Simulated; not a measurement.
**Scatterers in a linear Cu chain**

Which defect blocks the current most, and in which spin?

Main program and level: unnamed code; DFT PBEsol, plane waves, PAW; relaxation of a chain's period, in the first sound run; inputs show where later runs differ.

### Step 1. Set-up

The cell holds 1 atom: 1 Cu. Cell: a = 7.500 Å, b = 7.500 Å, c = 2.455 Å, α = 90.0°, β = 90.0°, γ = 90.0°. Vacuum lies along a and b. The structure's axis is c.

### Step 2. Relaxing the period

Band widths follow the bond lengths, so the chain is relaxed first. The atoms and the third cell vector are free; the box across stays fixed as vacuum. Moments are seeded so that a magnetic state can form if it lies lower. A Fermi-Dirac smearing is set since the result may be a metal. The pressure printed is a third of the stress's trace over the whole box, vacuum included; only the stress along the axis is relaxed.

File input.yaml:

```yaml
crystal:
  lattice:
    - [7.5, 0.0, 0.0]
    - [0.0, 7.5, 0.0]
    - [0.0, 0.0, 2.4552]
  atoms:
    - { symbol: Cu, position: [0.5, 0.5, 0.0], spin: 0.5 }
magnetization:
  spin_polarized: true
kpoints:
  mp_grid: { grid: [1, 1, 33] }
scf:
  occupations: { method: fermi_dirac, width: 0.05 }
hamiltonian:
  xc: pbesol
relax:
  cell: { fix: [a, b, alpha, beta, gamma] }
  max_steps: 60
```

The run is started by

```bash
$ dft run input.yaml --threads 4 --pin off --max-ram 8192MiB --backend cpu --events-out ev --progress --plain --runs-dir out
```

Numbers of over 12 decimals in the logs are rounded to 6 here.

The program printed:

```text
Engine: dft, x86_64-unknown-linux-gnu
Pseudopotentials: kind: paw
Pseudopotential: Cu, paw, valence charge 19, recommended cutoff 420 eV (normal), Cu.paw
Functional definition: PBEsol
  exchange = pbesol_x
  correlation = pbesol_c
Crystal: 1 atoms, lattice volume = 138.105 Å³
Basis set: ecut = 420 eV, 2681 PW (Γ), exchange–correlation on 108×108×36 points (8 copies of the dense FFT grid, shifted against one another)
Bands: 14, of which v1, the nominal top of the filled ones, is band 10 counted from 1 (9 counted from 0)
Symmetry: 16 space group operations
Space group: P4/mmm (ITA 123), of the structure as read, at distance tolerance 5.2e-5 Å
Magnetic group: BNS 123.339 (UNI 999), of the structure as read, at distance tolerance 5.2e-5 Å
k-points: 17 of 33
Non-local potential: Cu, projectors of the file, l = 0: 3, l = 1: 2, l = 2: 3, l = 3: 1
PAW form: soft (Blöchl's): semilocal exchange-correlation on the pseudo side does not see the compensation charge
PAW frozen core: Cu, regenerated for the run's functional, and the local potential with it (the file was generated under x = pbe(κ = 0.804, μ = 0.219515), c = pbe(β = 0.066725))
PAW one-centre angular grid: Cu, 590 points (default); XC on 64 Gauss nodes
Initial density: superposition of atomic densities (neutral atoms: chi_scale 0, normalization atom)
Starting moments: Σ|m| = 0.5 μB on 1 of 1 site
Initial wavefunctions: pseudopotential atomic-orbital guess
Functional: x = pbesol(κ = 0.804, μ = 0.123457), c = pbesol(β = 0.046)
SCF iter   1: F=—  HF=-6586.498395 eV  |F-HF|=—  |Δ(HF+E_count)|=         —  Δρ=2.98e-2 (↑2.98e-2 ↓2.02e-2)  dr2=2.08e0  dr2_m=4.67e-2  M=0.338 μB ∫|m|=0.350 μB  β_m=0.30  ethr=3.10e-3  ⟨swp⟩=5.0  Hψ=2654  notcnv=0
preconditioner: auto → LDOS  [metal: Δε(μ)=0.028 eV  Ē_g=6.009 eV  σ=0.050 eV  W_gap=0.14  n_scr=20 (ndim 8)  ℏωp=10.5 eV  f_vac=0.741  D(μ)=2.71/eV (n_scr^D=20)]
spin=Collinear: LDOS preconditioning applied to the charge; magnetization (m = ρ↑ − ρ↓) channel mixes plain (no charge-response kernel on spin).
SCF iter   2: F=—  HF=-6586.267843 eV  |F-HF|=—  |Δ(HF+E_count)|=   2.31e-1  Δρ=1.74e-2 (↑1.74e-2 ↓5.14e-3)  dr2=2.28e-1  dr2_m=1.39e-1  M=0.175 μB ∫|m|=0.199 μB  β_m=0.30  ethr=3.10e-3  ⟨swp⟩=2.0  Hψ=1058  notcnv=0  defer=6
SCF iter   3: F=—  HF=-6586.260167 eV  |F-HF|=—  |Δ(HF+E_count)|=   7.68e-3  Δρ=1.28e-2 (↑1.28e-2 ↓4.91e-3)  dr2=1.01e-1  dr2_m=9.25e-2  M=0.151 μB ∫|m|=0.172 μB  β_m=0.30  ethr=1.20e-3  ⟨swp⟩=1.0  Hψ=470  notcnv=0  defer=6
SCF iter   4: F=—  HF=-6586.264266 eV  |F-HF|=—  |Δ(HF+E_count)|=   4.10e-3  Δρ=8.75e-3 (↑8.00e-3 ↓8.75e-3)  dr2=6.71e-3  dr2_m=8.73e-2  M=0.111 μB ∫|m|=0.119 μB  β_m=0.30  ethr=5.30e-4  ⟨swp⟩=2.0  Hψ=612  notcnv=0  defer=6
SCF iter   5: F=—  HF=-6586.286964 eV  |F-HF|=—  |Δ(HF+E_count)|=   2.27e-2  Δρ=7.89e-3 (↑6.14e-3 ↓7.89e-3)  dr2=2.95e-3  dr2_m=6.21e-2  M=0.084 μB ∫|m|=0.094 μB  β_m=0.30  ethr=3.53e-5  ⟨swp⟩=2.1  Hψ=816  notcnv=0  defer=6
SCF iter   6: F=—  HF=-6586.290729 eV  |F-HF|=—  |Δ(HF+E_count)|=   3.76e-3  Δρ=6.23e-3 (↑4.62e-3 ↓6.23e-3)  dr2=2.56e-3  dr2_m=3.71e-2  M=0.074 μB ∫|m|=0.083 μB  β_m=0.30  ethr=1.56e-5  ⟨swp⟩=1.8  Hψ=547  notcnv=0  defer=6
SCF iter   7: F=—  HF=-6586.292959 eV  |F-HF|=—  |Δ(HF+E_count)|=   2.23e-3  Δρ=4.27e-3 (↑4.27e-3 ↓2.59e-3)  dr2=2.73e-3  dr2_m=1.49e-2  M=0.085 μB ∫|m|=0.091 μB  β_m=0.30  ethr=1.35e-5  ⟨swp⟩=2.0  Hψ=791  notcnv=0  defer=6
SCF iter   8: F=—  HF=-6586.293641 eV  |F-HF|=—  |Δ(HF+E_count)|=   6.83e-4  Δρ=3.59e-3 (↑2.94e-3 ↓3.59e-3)  dr2=3.96e-4  dr2_m=1.35e-2  M=0.065 μB ∫|m|=0.072 μB  β_m=0.30  ethr=1.35e-5  ⟨swp⟩=2.0  Hψ=669  notcnv=0  defer=6
SCF iter   9: F=—  HF=-6586.294346 eV  |F-HF|=—  |Δ(HF+E_count)|=   7.05e-4  Δρ=2.77e-3 (↑2.34e-3 ↓2.77e-3)  dr2=1.84e-4  dr2_m=8.26e-3  M=0.060 μB ∫|m|=0.066 μB  β_m=0.30  ethr=2.08e-6  ⟨swp⟩=1.9  Hψ=663  notcnv=0  defer=7
Mixer restart at iter 9: flushing history
spin-set hold released at iteration 9 (site moments contracting): the magnetisation degrees of freedom join the quasi-Newton model from the next iteration; the mixer history was flushed
SCF iter  10: F=—  HF=-6586.294794 eV  |F-HF|=—  |Δ(HF+E_count)|=   4.48e-4  Δρ=2.23e-3 (↑1.88e-3 ↓2.23e-3)  dr2=1.35e-4  dr2_m=5.34e-3  M=0.055 μB ∫|m|=0.061 μB  β_m=0.52  ethr=9.66e-7  ⟨swp⟩=1.9  Hψ=647  notcnv=0  defer=7
SCF iter  11: F=—  HF=-6586.295678 eV  |F-HF|=—  |Δ(HF+E_count)|=   8.84e-4  Δρ=9.13e-4 (↑5.33e-4 ↓9.13e-4)  dr2=1.52e-4  dr2_m=6.60e-4  M=0.031 μB ∫|m|=0.035 μB  β_m=0.64  ethr=7.09e-7  ⟨swp⟩=2.2  Hψ=880  notcnv=0  defer=7
SCF iter  12: F=—  HF=-6586.295816 eV  |F-HF|=—  |Δ(HF+E_count)|=   1.38e-4  Δρ=4.28e-4 (↑4.28e-4 ↓9.77e-5)  dr2=9.41e-5  dr2_m=7.95e-5  M=0.018 μB ∫|m|=0.020 μB  β_m=0.59  ethr=7.09e-7  ⟨swp⟩=2.0  Hψ=689  notcnv=0  defer=7
SCF iter  13: F=—  HF=-6586.295859 eV  |F-HF|=—  |Δ(HF+E_count)|=   4.30e-5  Δρ=2.06e-4 (↑2.06e-4 ↓1.38e-4)  dr2=3.79e-6  dr2_m=3.71e-5  M=0.013 μB ∫|m|=0.014 μB  β_m=0.80  ethr=4.95e-7  ⟨swp⟩=1.9  Hψ=652  notcnv=0  defer=7
SCF iter  14: F=—  HF=-6586.295901 eV  |F-HF|=—  |Δ(HF+E_count)|=   4.27e-5  Δρ=1.55e-4 (↑1.41e-4 ↓1.55e-4)  dr2=7.79e-5  dr2_m=1.36e-7  M=0.000 μB ∫|m|=0.000 μB  β_m=0.80  ethr=2.00e-8  ⟨swp⟩=2.2  Hψ=939  notcnv=0  defer=7
SCF iter  15: F=—  HF=-6586.295892 eV  |F-HF|=—  |Δ(HF+E_count)|=   9.34e-6  Δρ=2.01e-5 (↑2.01e-5 ↓4.67e-6)  dr2=6.51e-7  dr2_m=9.57e-8  M=0.001 μB ∫|m|=0.001 μB  β_m=0.87  ethr=2.00e-8  ⟨swp⟩=2.0  Hψ=782  notcnv=0  defer=7
SCF iter  16: F=—  HF=-6586.295893 eV  |F-HF|=—  |Δ(HF+E_count)|=   4.64e-7  Δρ=1.01e-5 (↑4.82e-6 ↓1.01e-5)  dr2=2.38e-8  dr2_m=6.91e-8  M=0.000 μB ∫|m|=0.001 μB  β_m=0.93  ethr=5.26e-10  ⟨swp⟩=2.1  Hψ=1616  notcnv=0
SCF iter  17: F=—  HF=-6586.295893 eV  |F-HF|=—  |Δ(HF+E_count)|=   4.41e-8  Δρ=2.36e-6 (↑2.36e-6 ↓1.29e-6)  dr2=1.13e-9  dr2_m=4.19e-9  M=0.000 μB ∫|m|=0.000 μB  β_m=0.97  ethr=1.25e-10  ⟨swp⟩=3.4  Hψ=1285  notcnv=0
SCF iter  18: F=—  HF=-6586.295893 eV  |F-HF|=—  |Δ(HF+E_count)|=   2.08e-9  Δρ=9.56e-7 (↑9.56e-7 ↓2.21e-7)  dr2=5.11e-10  dr2_m=4.29e-10  M=0.000 μB ∫|m|=0.000 μB  β_m=0.98  ethr=5.97e-12  ⟨swp⟩=2.9  Hψ=1040  notcnv=0
SCF iter  19: F=-6586.295893 eV  HF=-6586.295893 eV  |F-HF|=1.09e-11  |Δ(HF+E_count)|=  1.64e-10  Δρ=1.31e-7 (↑1.31e-7 ↓2.55e-8)  dr2=2.02e-11  dr2_m=4.00e-12  M=0.000 μB ∫|m|=0.000 μB  ethr=2.69e-12  ⟨swp⟩=2.1  Hψ=939  notcnv=0
[...]
iter 11 did not close the SCF: its close was put off for a magnetic moment that had not settled (scf_convergence_deferred on its scf_iter line)
SCF iter  11: F=-6586.390887 eV  HF=-6586.390887 eV  |F-HF|=3.71e-10  |Δ(HF+E_count)|=   2.49e-8  Δρ=2.11e-6 (↑1.91e-6 ↓2.11e-6)  dr2=9.08e-10  dr2_m=4.52e-9  M=0.000 μB ∫|m|=0.001 μB  β_m=0.90  ethr=7.04e-11  ⟨swp⟩=2.1  Hψ=1749  notcnv=0
iter 12 did not close the SCF: its close was put off for a magnetic moment that had not settled (scf_convergence_deferred on its scf_iter line)
SCF iter  12: F=-6586.390887 eV  HF=-6586.390887 eV  |F-HF|=9.09e-13  |Δ(HF+E_count)|=   6.93e-9  Δρ=4.96e-7 (↑2.84e-7 ↓4.96e-7)  dr2=6.38e-11  dr2_m=1.64e-10  M=0.000 μB ∫|m|=0.000 μB  β_m=0.95  ethr=4.78e-12  ⟨swp⟩=1.8  Hψ=1685  notcnv=0
SCF iter  13: F=-6586.390887 eV  HF=-6586.390887 eV  |F-HF|=0.00e0  |Δ(HF+E_count)|=  2.69e-10  Δρ=5.47e-8 (↑5.47e-8 ↓2.48e-8)  dr2=1.36e-12  dr2_m=1.68e-12  M=0.000 μB ∫|m|=0.000 μB  ethr=1.00e-12  ⟨swp⟩=1.6  Hψ=1457  notcnv=0
the starting moments were not kept: the SCF closed with an absolute magnetisation of 9.1e-6 μB, where they sum to 0.5 μB in size (1 site). That is at most 0.1 of that sum. Measured as dr2_m measures the in/out step, that magnetisation stands 2.1e-10 eV from none, at or under the dr2_threshold of 1.0e-7 eV: it is no larger than a step whose dr2_m would equal this threshold.
SCF 3 converged in 13 iterations: F = -6586.390887 eV  dr2 = 1.36e-12
relax step   3: F+E_penalty+E_count = -6586.39088676 eV  Δ(F+E_penalty+E_count) = -4.379e-2 eV  max|allowed force component| = 0.000e0 eV/Å  Δτ_max = 0.0000 Å  P = -0.102 GPa  Ω = 127.337 Å³  energy of the carried Pulay correction = +8.882e-4 eV  fix = [a, b, alpha, beta, gamma]  reactions: a -0.096, b -0.096 GPa  (13 SCF iters, dr2 threshold 1.00e-7 eV, accepted)
[...]
relax step   4: F+E_penalty+E_count = -6586.39103992 eV  Δ(F+E_penalty+E_count) = -1.532e-4 eV  max|allowed force component| = 0.000e0 eV/Å  Δτ_max = 0.0000 Å  P = -0.050 GPa  Ω = 126.860 Å³  energy of the carried Pulay correction = +9.285e-4 eV  fix = [a, b, alpha, beta, gamma]  reactions: a -0.096, b -0.096 GPa  (10 SCF iters, dr2 threshold 3.30e-8 eV, accepted)
Basis set: ecut = 420 eV, 2479 PW (Γ), exchange–correlation on 108×108×32 points (8 copies of the dense FFT grid, shifted against one another)
Initial wavefunctions: pseudopotential atomic-orbital guess (no wavefunctions were taken with the density)
iter 1 solved again at ethr=2.23e-7 eV; its pass at ethr=3.10e-3 eV (dr2=4.24e-5 eV) is discarded
SCF iter   1: F=—  HF=-6586.390097 eV  |F-HF|=—  |Δ(HF+E_count)|=         —  Δρ=5.09e-5 (↑5.09e-5 ↓5.09e-5)  dr2=1.97e-6  dr2_m=7.19e-12  M=-0.000 μB ∫|m|=0.000 μB  β_m=0.30  ethr=2.23e-7  ⟨swp⟩=3.3  Hψ=3989  notcnv=0
preconditioner: auto → LDOS  [metal: Δε(μ)=0.108 eV  Ē_g=7.234 eV  σ=0.050 eV  W_gap=0.48  n_scr=20 (ndim 8)  ℏωp=10.9 eV  f_vac=0.756  D(μ)=1.80/eV (n_scr^D=8)]
spin=Collinear: LDOS preconditioning applied to the charge; magnetization (m = ρ↑ − ρ↓) channel mixes plain (no charge-response kernel on spin).
SCF iter   2: F=—  HF=-6586.390098 eV  |F-HF|=—  |Δ(HF+E_count)|=   1.55e-6  Δρ=7.51e-5 (↑7.51e-5 ↓7.51e-5)  dr2=1.61e-5  dr2_m=4.40e-12  M=-0.000 μB ∫|m|=0.000 μB  β_m=0.30  ethr=1.04e-8  ⟨swp⟩=2.0  Hψ=762  notcnv=0
SCF iter   3: F=—  HF=-6586.390099 eV  |F-HF|=—  |Δ(HF+E_count)|=   1.84e-7  Δρ=5.36e-5 (↑5.36e-5 ↓5.36e-5)  dr2=8.79e-6  dr2_m=2.83e-12  M=-0.000 μB ∫|m|=0.000 μB  β_m=0.65  ethr=1.04e-8  ⟨swp⟩=1.6  Hψ=600  notcnv=0
SCF iter   4: F=—  HF=-6586.390099 eV  |F-HF|=—  |Δ(HF+E_count)|=   1.12e-8  Δρ=1.84e-5 (↑1.84e-5 ↓1.84e-5)  dr2=1.46e-6  dr2_m=2.37e-13  M=-0.000 μB ∫|m|=0.000 μB  β_m=0.62  ethr=1.04e-8  ⟨swp⟩=1.6  Hψ=552  notcnv=0
SCF iter   5: F=—  HF=-6586.390099 eV  |F-HF|=—  |Δ(HF+E_count)|=   3.20e-7  Δρ=1.13e-6 (↑1.12e-6 ↓1.13e-6)  dr2=3.48e-9  dr2_m=1.14e-13  M=-0.000 μB ∫|m|=0.000 μB  β_m=0.77  ethr=7.66e-9  ⟨swp⟩=2.5  Hψ=704  notcnv=0
SCF iter   6: F=—  HF=-6586.390099 eV  |F-HF|=—  |Δ(HF+E_count)|=   1.06e-8  Δρ=4.57e-7 (↑4.57e-7 ↓4.45e-7)  dr2=4.55e-10  dr2_m=1.08e-13  M=-0.000 μB ∫|m|=0.000 μB  β_m=0.88  ethr=1.83e-11  ⟨swp⟩=2.0  Hψ=650  notcnv=0
SCF iter   7: F=—  HF=-6586.390099 eV  |F-HF|=—  |Δ(HF+E_count)|=   2.71e-8  Δρ=8.82e-8 (↑8.82e-8 ↓7.46e-8)  dr2=1.65e-11  dr2_m=9.71e-14  M=-0.000 μB ∫|m|=0.000 μB  β_m=0.92  ethr=2.40e-12  ⟨swp⟩=2.1  Hψ=619  notcnv=0
SCF iter   8: F=-6586.390099 eV  HF=-6586.390099 eV  |F-HF|=6.37e-12  |Δ(HF+E_count)|=  1.55e-11  Δρ=1.37e-8 (↑6.49e-9 ↓1.37e-8)  dr2=1.19e-13  dr2_m=8.57e-14  M=-0.000 μB ∫|m|=0.000 μB  ethr=1.00e-12  ⟨swp⟩=4.9  Hψ=1644  notcnv=0
the starting moments were not kept: the SCF closed with an absolute magnetisation of 2.4e-6 μB, where they sum to 0.5 μB in size (1 site). That is at most 0.1 of that sum.
SCF 5 converged in 8 iterations: F = -6586.390099 eV  dr2 = 1.19e-13
relax step   5: F+E_penalty+E_count = -6586.39009895 eV  Δ(F+E_penalty+E_count) = +9.410e-4 eV  max|allowed force component| = 0.000e0 eV/Å  Δτ_max = 0.0000 Å  P = -0.051 GPa  Ω = 126.860 Å³  fix = [a, b, alpha, beta, gamma]  reactions: a -0.094, b -0.094 GPa  stress off target by 3.57e-2 GPa on what of the cell is left free  SCF on the basis re-selected at this cell (its energy is not comparable with the rows above)  (8 SCF iters)
basis re-selected at this cell: Δ(F+E_penalty+E_count) = +9.410e-4 eV, ΔP = -0.000 GPa vs the last step (what re-selecting the basis moved, of the pressure what is left beyond the Pulay correction that the steps carried, after the strain that the cell walked since its last selection, with what the two solves' SCF thresholds leave and, on support functions, any second-order correction that the steps lacked; it is no measure of the basis error at this ecutwfc). The dense FFT grid was sized anew with the basis: this SCF ran on 54×54×16 points, the steps before it on 54×54×18, so part of this shift can come from that change (see relax.cell in the input reference). [rest of the remark cut]
SCF converged after 8 iterations
Magnetization: -0.0000 μB (9.5000 up, 9.5000 down)
Absolute magnetization: 0.0000 μB (∫|ρ↑−ρ↓|, with the PAW one-centre terms)
Spin contamination: 0.0000 ħ² per cell (⟨S²⟩ above its minimum at these occupations)
Per-site moments (μB) at R_I (Å): [(-2.321970985864112e-6, 0.930308)]
Free energy (F): -6586.390099 eV
Harris-Foulkes:  -6586.390099 eV  (|F-HF|=6.37e-12)
Internal energy: -6586.374396 eV  (E = F + TS)
E sigma→0 (E₀):  -6586.382248 eV
Entropy (-TS):   -0.015703 eV (-15.703 meV/atom)
Fermi energy:    -3.296299 eV
--- Per-component energies (eV) ---
  E_band       = -702.309087
  E_kinetic    = 300.417060
  E_local      = -9272.959411  (includes V_loc(G=0)·N_el)
  E_nonlocal   = 403.066896
  E_hartree    = 4222.977950
  E_xc         = -85.077187
  E_vxc        = -110.051244  (∫ρ·V_xc dr)
  E_paw        = -1636.765316  (= ΣΔE_a)
  E_vpaw       = -468.738582  (= ΣTr[D̂ρ^β])
  E_aug_tail   = 0.000258  (compensation charges beyond the density's cutoff)
  E_ewald      = -518.240848
  E_core_change = 0.206202  (= ΣΔE_core)
  E_smearing   = -0.015703  (= −TS)
  E_closure    = 0.000000  (closes the sum)
  Σ components = -6586.390099   (vs F -6586.390099, Δ=0.00e0)
--- Forces (eV/Å), atoms counted from 1 ---
  atom   1  Cu     0.00000000     0.00000000     0.00000000
  max |Σ_I F_I| component: 1.26e-28 eV/Å
--- Stress (GPa, compression-positive) ---
       -0.094046       0.000000       0.000000
        0.000000      -0.094046       0.000000
        0.000000       0.000000       0.035717
  P = ⅓ Tr σ = -0.0508 GPa (-0.508 kbar)
--- Relaxed structure (4 steps of the walk, 4 accepted, 1 SCFs on fresh bases) ---
  F+E_penalty+E_count = -6586.39009895 eV   max|allowed force component| = 0.000e0 eV/Å   (the final SCF, on the basis selected at the relaxed cell)
  cell:  # Å, volume = 126.8602 Å³
    - [7.5, 0.0, 0.0]
    - [0.0, 7.5, 0.0]
    - [0.0, 0.0, 2.255292]
  atoms:
    - { symbol: Cu, position: [0.5, 0.5, 0.0] }
```

Elapsed: 8.1 s, on 4 threads of Intel Xeon Platinum 8375C at 2.90GHz (Ice Lake), shared host; peak memory 0.48 GiB.

The steps of the relaxation:

```csv
step,energy less that of the first step (eV),largest force component (eV/Å),pressure (GPa),volume (Å³)
1,0.0000,0.0000,-0.84,138.10
2,-0.0512,0.0000,-0.65,134.15
3,-0.0950,0.0000,-0.10,127.34
4,-0.0951,0.0000,-0.05,126.86
5*,-0.0942,0.0000,-0.05,126.86
```

Relaxation steps marked * repeat the geometry before them on a plane-wave basis chosen anew for their cell, so energy and pressure can jump there.

```csv
cell as run,before,after,change
c (Å),2.455,2.255,-8.1 %
```

Final coordinates:

```xyz
1
Lattice="7.5000 0.0000 0.0000 0.0000 7.5000 0.0000 0.0000 0.0000 2.2553" Properties=species:S:1:pos:R:3
Cu    3.7500    3.7500    0.0000
```

This step gave:

| Quantity | Value |
| --- | --- |
| energy at zero smearing | -6586.3822 eV |
| cell length along the wire | 2.255 Å |

The cell's length comes to 2.255 Å with no moment.

[end of part 1 of 5]

[Logs are printed without paths, hosts, clocks, repeated set-up lines and the standing remarks that a program may print on its own settings, such as how far it seeks lower states.]

[Hosts, paths, dates, database ids (printed as entryN), source tags and the programs' standing remarks are cut or masked in the printed files.]
